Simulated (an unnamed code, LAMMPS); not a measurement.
# Water on AlN(10-10), from a frame at 360 K (216 atoms): geometry optimisation, part 2 of 3

Aim: bring water on AlN(10-10), from a frame at 360 K (216 atoms) to a nearby minimum of the energy and see what moves.

unnamed code; Kohn-Sham DFT, PBE+D3(BJ), PAW (set soft_2), plane waves.

The cell: 48 N, 48 Al, 40 O and 80 H. The network of contacts between molecules at the start is that of the classical potential that made the cell. Only the Γ point is sampled, in a cell whose shortest periodic width is 9 Å.

So far. Step 3 (Single point at the start): Neighbours are counted within 1.21 Å (H-O), 2.27 Å (Al-N).

## (4) Relaxation

With the cell held, the atoms are moved downhill towards a nearby minimum.

Input file input.yaml:

```yaml
crystal:
  lattice:
    - [9.336, 0.0, 0.0]
    - [0.0, 9.964, 0.0]
    - [0.0, 0.0, 24.48547]
  atoms:
    [... the 216 atom lines of step 3 ...]
kpoints:
  mp_grid: { grid: [1, 1, 1] }
hamiltonian:
  xc: pbe
  dispersion: d3bj
scf:
  occupations: { method: fixed }
output:
  forces: true
relax:
  f_tol: 0.03
  max_steps: 200
```

The run is started by

```sh
dft run input.yaml --threads 4 --pin off --max-ram 8192MiB --backend cpu --events-out ev --progress --plain --runs-dir out
```

Numbers of over 12 decimals in the logs are rounded to 6 here.

The program printed:

```text
[...]
Crystal: 216 atoms, lattice volume = 2277.734 Å³
Basis set: ecut = 420 eV, 44575 PW (Γ), exchange–correlation on 128×144×360 points (8 copies of the dense FFT grid, shifted against one another)
Bands: 568, of which v1, the nominal top of the filled ones, is band 352 counted from 1 (351 counted from 0)
Symmetry: 1 space group operations
[...]
k-points: 1
[...]
SCF iter   1: F=—  HF=-68343.093724 eV  |F-HF|=—  |Δ(HF+E_count)|=         —  Δρ=3.36e-3  dr2=3.74e-1  ethr=1.77e-3  ⟨swp⟩=5.0  Hψ=1805  notcnv=0  defer=214
[...]
SCF iter   3: F=—  HF=-68342.953822 eV  |F-HF|=—  |Δ(HF+E_count)|=   2.17e-2  Δρ=7.54e-4  dr2=2.45e-2  ethr=1.10e-5  ⟨swp⟩=3.0  Hψ=690  notcnv=0  defer=108
automatic band count: iteration 3 solves 462 bands in place of 568: the levels show a gap, and the empty bands left out lie too high to hold charge; the band table lists the bands solved (type scf.n_extra_bands for more)
SCF iter   4: F=—  HF=-68342.951608 eV  |F-HF|=—  |Δ(HF+E_count)|=   2.21e-3  Δρ=3.35e-4  dr2=3.75e-3  ethr=3.49e-6  ⟨swp⟩=3.0  Hψ=649  notcnv=0  defer=108
[...]
SCF iter   8: F=-68342.949341 eV  HF=-68342.949341 eV  |F-HF|=2.17e-7  |Δ(HF+E_count)|=   7.29e-6  Δρ=1.27e-5  dr2=4.61e-6  ethr=3.20e-9  ⟨swp⟩=5.0  Hψ=1401  notcnv=0
SCF 1 converged in 8 iterations: F = -68342.949341 eV  dr2 = 4.61e-6
[...]
relax step   1: F+E_penalty+E_count = -68342.94934084 eV  Δ(F+E_penalty+E_count) = +0.000e0 eV  max|allowed force component| = 2.141e0 eV/Å  Δτ_max = 0.0000 Å  (8 SCF iters, dr2 threshold 2.25e-5 eV, accepted)
[... from here on, the SCF cycles and remarks between the steps are left out ...]
relax step   2: F+E_penalty+E_count = -68349.20665574 eV  Δ(F+E_penalty+E_count) = -6.257e0 eV  max|allowed force component| = 2.088e0 eV/Å  Δτ_max = 0.1950 Å  (7 SCF iters, dr2 threshold 1.00e-4 eV, accepted)
relax step   3: F+E_penalty+E_count = -68352.27665228 eV  Δ(F+E_penalty+E_count) = -3.070e0 eV  max|allowed force component| = 2.672e0 eV/Å  Δτ_max = 0.1948 Å  (7 SCF iters, dr2 threshold 1.00e-4 eV, accepted)
relax step   4: F+E_penalty+E_count = -68353.60033636 eV  Δ(F+E_penalty+E_count) = -1.324e0 eV  max|allowed force component| = 1.529e0 eV/Å  Δτ_max = 0.1948 Å  (6 SCF iters, dr2 threshold 1.00e-4 eV, accepted)
relax step   5: F+E_penalty+E_count = -68354.40356479 eV  Δ(F+E_penalty+E_count) = -8.032e-1 eV  max|allowed force component| = 5.383e-1 eV/Å  Δτ_max = 0.1947 Å  (6 SCF iters, dr2 threshold 1.00e-4 eV, accepted)
relax step   6: F+E_penalty+E_count = -68355.11394483 eV  Δ(F+E_penalty+E_count) = -7.104e-1 eV  max|allowed force component| = 5.714e-1 eV/Å  Δτ_max = 0.1939 Å  (7 SCF iters, dr2 threshold 3.59e-5 eV, accepted)
relax step   7: F+E_penalty+E_count = -68355.74340589 eV  Δ(F+E_penalty+E_count) = -6.295e-1 eV  max|allowed force component| = 4.724e-1 eV/Å  Δτ_max = 0.1952 Å  (7 SCF iters, dr2 threshold 4.05e-5 eV, accepted)
relax step   8: F+E_penalty+E_count = -68356.30023664 eV  Δ(F+E_penalty+E_count) = -5.568e-1 eV  max|allowed force component| = 3.685e-1 eV/Å  Δτ_max = 0.1958 Å  (6 SCF iters, dr2 threshold 1.00e-4 eV, accepted)
relax step   9: F+E_penalty+E_count = -68356.82150588 eV  Δ(F+E_penalty+E_count) = -5.213e-1 eV  max|allowed force component| = 8.060e-1 eV/Å  Δτ_max = 0.1949 Å  (6 SCF iters, dr2 threshold 8.26e-5 eV, accepted)
relax step  10: F+E_penalty+E_count = -68357.29288930 eV  Δ(F+E_penalty+E_count) = -4.714e-1 eV  max|allowed force component| = 4.847e-1 eV/Å  Δτ_max = 0.1953 Å  (6 SCF iters, dr2 threshold 1.00e-4 eV, accepted)
relax step  11: F+E_penalty+E_count = -68357.74727492 eV  Δ(F+E_penalty+E_count) = -4.544e-1 eV  max|allowed force component| = 8.266e-1 eV/Å  Δτ_max = 0.1970 Å  (6 SCF iters, dr2 threshold 8.49e-5 eV, accepted)
relax step  12: F+E_penalty+E_count = -68358.25269655 eV  Δ(F+E_penalty+E_count) = -5.054e-1 eV  max|allowed force component| = 1.333e0 eV/Å  Δτ_max = 0.1974 Å  (6 SCF iters, dr2 threshold 1.00e-4 eV, accepted)
relax step  13: F+E_penalty+E_count = -68358.53310589 eV  Δ(F+E_penalty+E_count) = -2.804e-1 eV  max|allowed force component| = 2.858e0 eV/Å  Δτ_max = 0.2000 Å  (6 SCF iters, dr2 threshold 1.00e-4 eV, accepted)
relax step  14: F+E_penalty+E_count = -68359.37936773 eV  Δ(F+E_penalty+E_count) = -8.463e-1 eV  max|allowed force component| = 7.441e-1 eV/Å  Δτ_max = 0.1935 Å  (6 SCF iters, dr2 threshold 1.00e-4 eV, accepted)
relax step  15: F+E_penalty+E_count = -68359.93082141 eV  Δ(F+E_penalty+E_count) = -5.515e-1 eV  max|allowed force component| = 5.854e-1 eV/Å  Δτ_max = 0.2000 Å  (7 SCF iters, dr2 threshold 3.75e-5 eV, accepted)
relax step  16: F+E_penalty+E_count = -68360.46881838 eV  Δ(F+E_penalty+E_count) = -5.380e-1 eV  max|allowed force component| = 8.245e-1 eV/Å  Δτ_max = 0.1948 Å  (7 SCF iters, dr2 threshold 2.32e-5 eV, accepted)
relax step  17: F+E_penalty+E_count = -68361.10220208 eV  Δ(F+E_penalty+E_count) = -6.334e-1 eV  max|allowed force component| = 1.092e0 eV/Å  Δτ_max = 0.2000 Å  (7 SCF iters, dr2 threshold 1.00e-4 eV, accepted)
relax step  18: F+E_penalty+E_count = -68361.71404016 eV  Δ(F+E_penalty+E_count) = -6.118e-1 eV  max|allowed force component| = 9.153e-1 eV/Å  Δτ_max = 0.1955 Å  (6 SCF iters, dr2 threshold 1.00e-4 eV, accepted)
relax step  19: F+E_penalty+E_count = -68362.21835370 eV  Δ(F+E_penalty+E_count) = -5.043e-1 eV  max|allowed force component| = 2.513e0 eV/Å  Δτ_max = 0.1966 Å  (6 SCF iters, dr2 threshold 1.00e-4 eV, accepted)
relax step  20: F+E_penalty+E_count = -68362.74213621 eV  Δ(F+E_penalty+E_count) = -5.238e-1 eV  max|allowed force component| = 2.057e0 eV/Å  Δτ_max = 0.2000 Å  (6 SCF iters, dr2 threshold 1.00e-4 eV, accepted)
relax step  21: F+E_penalty+E_count = -68363.20238969 eV  Δ(F+E_penalty+E_count) = -4.603e-1 eV  max|allowed force component| = 1.374e0 eV/Å  Δτ_max = 0.1963 Å  (6 SCF iters, dr2 threshold 1.00e-4 eV, accepted)
relax step  22: F+E_penalty+E_count = -68363.44917056 eV  Δ(F+E_penalty+E_count) = -2.468e-1 eV  max|allowed force component| = 1.486e0 eV/Å  Δτ_max = 0.1949 Å  (6 SCF iters, dr2 threshold 1.00e-4 eV, accepted)
relax step  23: F+E_penalty+E_count = -68363.72437607 eV  Δ(F+E_penalty+E_count) = -2.752e-1 eV  max|allowed force component| = 1.228e0 eV/Å  Δτ_max = 0.1952 Å  (6 SCF iters, dr2 threshold 1.00e-4 eV, accepted)
relax step  24: F+E_penalty+E_count = -68363.97600574 eV  Δ(F+E_penalty+E_count) = -2.516e-1 eV  max|allowed force component| = 7.607e-1 eV/Å  Δτ_max = 0.1951 Å  (5 SCF iters, dr2 threshold 1.00e-4 eV, accepted)
[...]
relax step  72: F+E_penalty+E_count = -68378.06830708 eV  Δ(F+E_penalty+E_count) = -1.378e-2 eV  max|allowed force component| = 1.192e-1 eV/Å  Δτ_max = 0.2000 Å  (10 SCF iters, accepted)
relax step  73: F+E_penalty+E_count = -68378.06430349 eV  Δ(F+E_penalty+E_count) = +4.004e-3 eV  max|allowed force component| = 8.615e-1 eV/Å  Δτ_max = 0.1965 Å  (10 SCF iters, rejected (line search))
relax step  74: F+E_penalty+E_count = -68378.08239368 eV  Δ(F+E_penalty+E_count) = -1.409e-2 eV  max|allowed force component| = 1.451e-1 eV/Å  Δτ_max = 0.0965 Å  (9 SCF iters, accepted)
relax step  75: F+E_penalty+E_count = -68378.09091367 eV  Δ(F+E_penalty+E_count) = -8.520e-3 eV  max|allowed force component| = 1.673e-1 eV/Å  Δτ_max = 0.0968 Å  (6 SCF iters, dr2 threshold 2.11e-5 eV, accepted)
relax step  76: F+E_penalty+E_count = -68378.10006137 eV  Δ(F+E_penalty+E_count) = -9.148e-3 eV  max|allowed force component| = 4.884e-1 eV/Å  Δτ_max = 0.1452 Å  (7 SCF iters, dr2 threshold 2.80e-5 eV, accepted)
relax step  77: F+E_penalty+E_count = -68378.11279742 eV  Δ(F+E_penalty+E_count) = -1.274e-2 eV  max|allowed force component| = 4.837e-1 eV/Å  Δτ_max = 0.0742 Å  (5 SCF iters, dr2 threshold 1.00e-4 eV, accepted)
relax step  78: F+E_penalty+E_count = -68378.13086403 eV  Δ(F+E_penalty+E_count) = -1.807e-2 eV  max|allowed force component| = 3.853e-1 eV/Å  Δτ_max = 0.1065 Å  (5 SCF iters, dr2 threshold 1.00e-4 eV, accepted)
relax step  79: F+E_penalty+E_count = -68378.15980307 eV  Δ(F+E_penalty+E_count) = -2.894e-2 eV  max|allowed force component| = 6.310e-1 eV/Å  Δτ_max = 0.1923 Å  (5 SCF iters, dr2 threshold 9.42e-5 eV, accepted)
relax step  80: F+E_penalty+E_count = -68378.18839834 eV  Δ(F+E_penalty+E_count) = -2.860e-2 eV  max|allowed force component| = 7.772e-1 eV/Å  Δτ_max = 0.1939 Å  (5 SCF iters, dr2 threshold 1.00e-4 eV, accepted)
relax step  81: F+E_penalty+E_count = -68378.22688334 eV  Δ(F+E_penalty+E_count) = -3.848e-2 eV  max|allowed force component| = 6.599e-1 eV/Å  Δτ_max = 0.2000 Å  (6 SCF iters, dr2 threshold 1.00e-4 eV, accepted)
relax step  82: F+E_penalty+E_count = -68378.25596229 eV  Δ(F+E_penalty+E_count) = -2.908e-2 eV  max|allowed force component| = 1.095e-1 eV/Å  Δτ_max = 0.1857 Å  (6 SCF iters, dr2 threshold 1.00e-4 eV, accepted)
relax step  83: F+E_penalty+E_count = -68378.25354744 eV  Δ(F+E_penalty+E_count) = +2.415e-3 eV  max|allowed force component| = 1.009e-1 eV/Å  Δτ_max = 0.0924 Å  (9 SCF iters, rejected (line search))
relax step  84: F+E_penalty+E_count = -68378.25979534 eV  Δ(F+E_penalty+E_count) = -3.833e-3 eV  max|allowed force component| = 3.208e-2 eV/Å  Δτ_max = 0.0449 Å  (8 SCF iters, accepted)
relax step  85: F+E_penalty+E_count = -68378.25085784 eV  Δ(F+E_penalty+E_count) = +8.938e-3 eV  max|allowed force component| = 6.907e-2 eV/Å  Δτ_max = 0.0908 Å  (9 SCF iters, rejected (line search))
relax step  86: F+E_penalty+E_count = -68378.26014261 eV  Δ(F+E_penalty+E_count) = -3.473e-4 eV  max|allowed force component| = 4.901e-2 eV/Å  Δτ_max = 0.0368 Å  (9 SCF iters, accepted)
relax step  87: F+E_penalty+E_count = -68378.26113581 eV  Δ(F+E_penalty+E_count) = -9.932e-4 eV  max|allowed force component| = 2.271e-2 eV/Å  Δτ_max = 0.0200 Å  (8 SCF iters, accepted)
SCF converged after 8 iterations
Free energy (F): -68378.261136 eV
[...]
Internal energy: -68378.261136 eV  (E = F + TS)
E sigma→0 (E₀):  -68378.261136 eV
Fermi energy:    2.926205 eV
[...]
--- Forces (eV/Å), atoms counted from 1 ---
  atom   1  N      0.00089696    -0.00079088     0.00130822
  atom   2  Al    -0.00042196     0.00100555    -0.00074314
  atom   3  Al    -0.00063365    -0.00129652     0.00128281
  atom   4  N      0.00200896    -0.00017144    -0.00078564
  atom   5  N     -0.00035637     0.00092675     0.00014946
  atom   6  Al    -0.00130904    -0.00038015     0.00154882
  atom   7  Al     0.00001742     0.00057033    -0.00093601
  atom   8  N     -0.00015716    -0.00065974     0.00020887
  atom   9  N     -0.00076344    -0.00077265    -0.00816818
  atom  10  Al     0.00441667    -0.00179855    -0.00233108
  atom  11  Al    -0.00086018     0.00112794    -0.00321378
  atom  12  N      0.00051587     0.00027060     0.00261671
  atom  13  N      0.00026144     0.00087625    -0.00269043
  atom  14  Al     0.00064647    -0.00199902    -0.00149016
[...]
atom 215  H     -0.00081808    -0.00018242     0.00013791
  atom 216  H     -0.00091089     0.00009090     0.00040705
  max |Σ_I F_I| component: 1.96e-4 eV/Å
--- Relaxed structure (87 steps of the walk, 84 accepted, 0 SCFs on fresh bases) ---
  F+E_penalty+E_count = -68378.26113581 eV   max|allowed force component| = 2.271e-2 eV/Å
  atoms:
    - { symbol: N, position: [0.160593, 0.119443, 0.146723] }
    - { symbol: Al, position: [0.160813, 0.311191, 0.146802] }
    - { symbol: Al, position: [0.160498, 0.071670, 0.00214141] }
    - { symbol: N, position: [0.160524, 0.365628, 0.00499134] }
[...]
- { symbol: H, position: [0.501131, 0.901992, 0.823327] }
```

The job ended after 29 min (4 threads of Arm Neoverse V2, shared host; peak memory 3.1 GiB; 1.8 h of CPU time).

Relaxation path (22 of 87):

```tsv
step	energy less that of the first step (eV)	largest force component (eV/Å)
1	0.0000	2.1412
5	-11.4542	0.5383
9	-13.8722	0.8060
13	-15.5838	2.8577
17	-18.1529	1.0917
21	-20.2530	1.3741
26	-21.4971	0.5678
30	-22.2782	0.7887
34	-24.1380	1.1711
38	-27.0681	1.4212
42	-28.2072	0.5625
46	-28.7655	0.3530
50	-29.9824	1.3854
54	-31.9009	1.0470
58	-33.9736	0.6746
62	-34.5480	0.6656
67	-34.9143	0.9563
71	-35.1052	0.0634
75	-35.1416	0.1673
79	-35.2105	0.6310
83	-35.3042	0.1009
87	-35.3118	0.0227
```

Relaxation steps 73, 83, 85 were tried and not accepted.

The atoms that moved most (Å):

```tsv
atom	dx	dy	dz	length
H141	1.054	3.095	-1.895	3.779
O196	-0.404	-3.200	0.029	3.226
H176	-1.025	1.698	2.368	3.089
H171	0.723	-1.606	2.422	2.995
H173	-2.048	-1.700	-1.064	2.867
H137	0.436	-2.694	0.797	2.843
H198	-0.220	-2.715	0.186	2.731
H197	-0.224	-2.494	-0.181	2.511
```

The relaxation changed the energy by -163 meV/atom, and atoms moved by 1.2 Å r.m.s., 3.8 Å at most.

## (5) Distances and neighbours after relaxation

Bonds before and after, by the cutoffs listed below:

```tsv
pair	bonds before	bonds after	mean before (Å)	mean after (Å)	spread before (Å)	spread after (Å)
H-O	80	72	1.000	0.996	0.000	0.019
Al-N	180	180	1.893	1.890	0.000	0.021
```

Density 1.96 g/cm³, 10.55 Å³ an atom.

Pair distribution functions g(r), in bins of 0.2 Å:

```tsv
r (Å)	total	H-H	H-Al	H-N	H-O	Al-Al	Al-N
0.90	2.00	0.00	0.00	0.00	14.60	0.00	0.00
1.10	1.14	0.00	0.00	1.79	6.15	0.00	0.00
1.30	0.00	0.00	0.00	0.00	0.00	0.00	0.00
1.50	0.43	2.54	0.00	0.00	0.61	0.00	0.00
1.70	0.56	1.03	0.00	0.08	2.42	0.00	0.12
1.90	2.37	0.31	0.00	0.13	1.94	0.00	19.75
2.10	0.27	1.40	0.05	0.00	0.52	0.00	0.00
2.30	0.50	2.83	0.35	0.00	0.43	0.00	0.00
2.50	0.52	1.98	1.18	0.00	0.09	0.00	0.00
2.70	0.39	0.93	0.26	0.09	0.39	0.00	0.00
2.90	0.62	0.81	0.35	0.31	1.09	1.07	0.05
3.10	2.83	1.05	0.10	0.46	1.99	19.65	1.83
3.30	0.71	0.99	0.22	0.66	2.48	0.08	0.11
3.50	0.79	1.61	0.17	0.36	1.97	0.00	1.29
3.70	1.56	1.77	0.18	0.64	1.45	0.00	9.03
3.90	0.65	1.62	0.42	0.70	1.23	0.00	0.00
4.10	0.56	1.33	0.35	0.17	1.36	0.00	0.00
4.30	1.45	1.50	0.52	0.28	1.38	3.61	4.00
4.50	0.85	1.78	0.55	0.26	1.38	0.84	0.92
4.70	1.16	1.41	0.54	0.19	1.46	0.04	5.00
4.90	0.84	1.45	0.46	0.27	1.50	1.25	1.03
5.10	0.67	1.37	0.41	0.34	1.68	0.22	0.00
5.30	1.39	1.23	0.50	0.54	1.44	7.08	0.00
5.50	0.83	1.46	0.58	0.55	1.44	1.44	0.06
5.70	1.06	1.34	0.32	0.68	1.33	0.36	3.62
5.90	1.35	1.43	0.42	0.72	1.31	5.05	1.47
6.10	0.83	1.40	0.43	0.68	1.27	0.60	0.94
6.30	0.93	1.26	0.58	0.72	1.09	1.41	1.17
```

Bonds by pair of elements; cutoffs follow the first minimum of g(r), held within bounds set by covalent radii, and pairs that aren't listed don't count as bonded:

```tsv
pair A-B	cutoff (Å)	bonds	mean length (Å)	spread (Å)	shortest (Å)	B about A	A about B
H-N	1.27	8	1.03	0.002	1.02	0.1	0.167
H-O	1.21	72	0.996	0.019	0.968	0.9	1.8
Al-N	2.33	180	1.89	0.021	1.80	3.75	3.75
Al-O	2.23	12	1.82	0.041	1.76	0.25	0.3
```

How many atoms have how many bonded neighbours:

```tsv
element	mean	1	2	3	4
Al	4	0	0	0	48
H	1	80	0	0	0
N	3.92	0	0	4	44
O	2.1	0	36	4	0
```

Bond angles (no mean is given where the spread exceeds 20°):

```tsv
angle	count	mean (°)	spread (°)
N-Al-N	252	109	2
Al-N-Al	252	110	2
N-Al-O	36	110	5.7
H-O-H	32	106	3.9
Al-N-H	24	108	2
```

Hydrogen bonds between water molecules (O–O under 3.5 Å, H–O···O angle under 30°):

```tsv
hydrogen bonds to other water	molecules
0	0
1	2
2	6
3	11
4	12
5	1
```

Bond length by coordination (bonds to H left out):

```tsv
element	coordination	atoms	mean bond length (Å)
N	3	4	1.83
N	4	44	1.89
O	2	8	1.79
O	3	4	1.87
```

Rings of the network by King's shortest-path rule, up to 12 atoms, one path for each pair of neighbours; H, halogens, alkali and alkaline-earth atoms are left out, and the last column divides by all other atoms, bonded or not:

```tsv
ring size (atoms)	rings	per network atom
6	155	1.14
```

By these cutoffs all Al atoms have 4, all H atoms have 1, 92 % of N atoms have 4 and 90 % of O atoms have 2 bonded neighbours. The N-Al-N angle averages 109° with a spread of 2°. The 32 water molecules hold 3.12 hydrogen bonds each to other water on average, with a mean O–O distance of 2.80 Å. All rings counted have 6 atoms.

(Part 2 of 3 ends here.)

[Logs are printed without paths, hosts, clocks, repeated set-up lines and the standing remarks that a program may print on its own settings, such as how far it seeks lower states.]

[Hosts, paths, dates, database ids (printed as entryN), source tags and the programs' standing remarks are cut or masked in the printed files.]
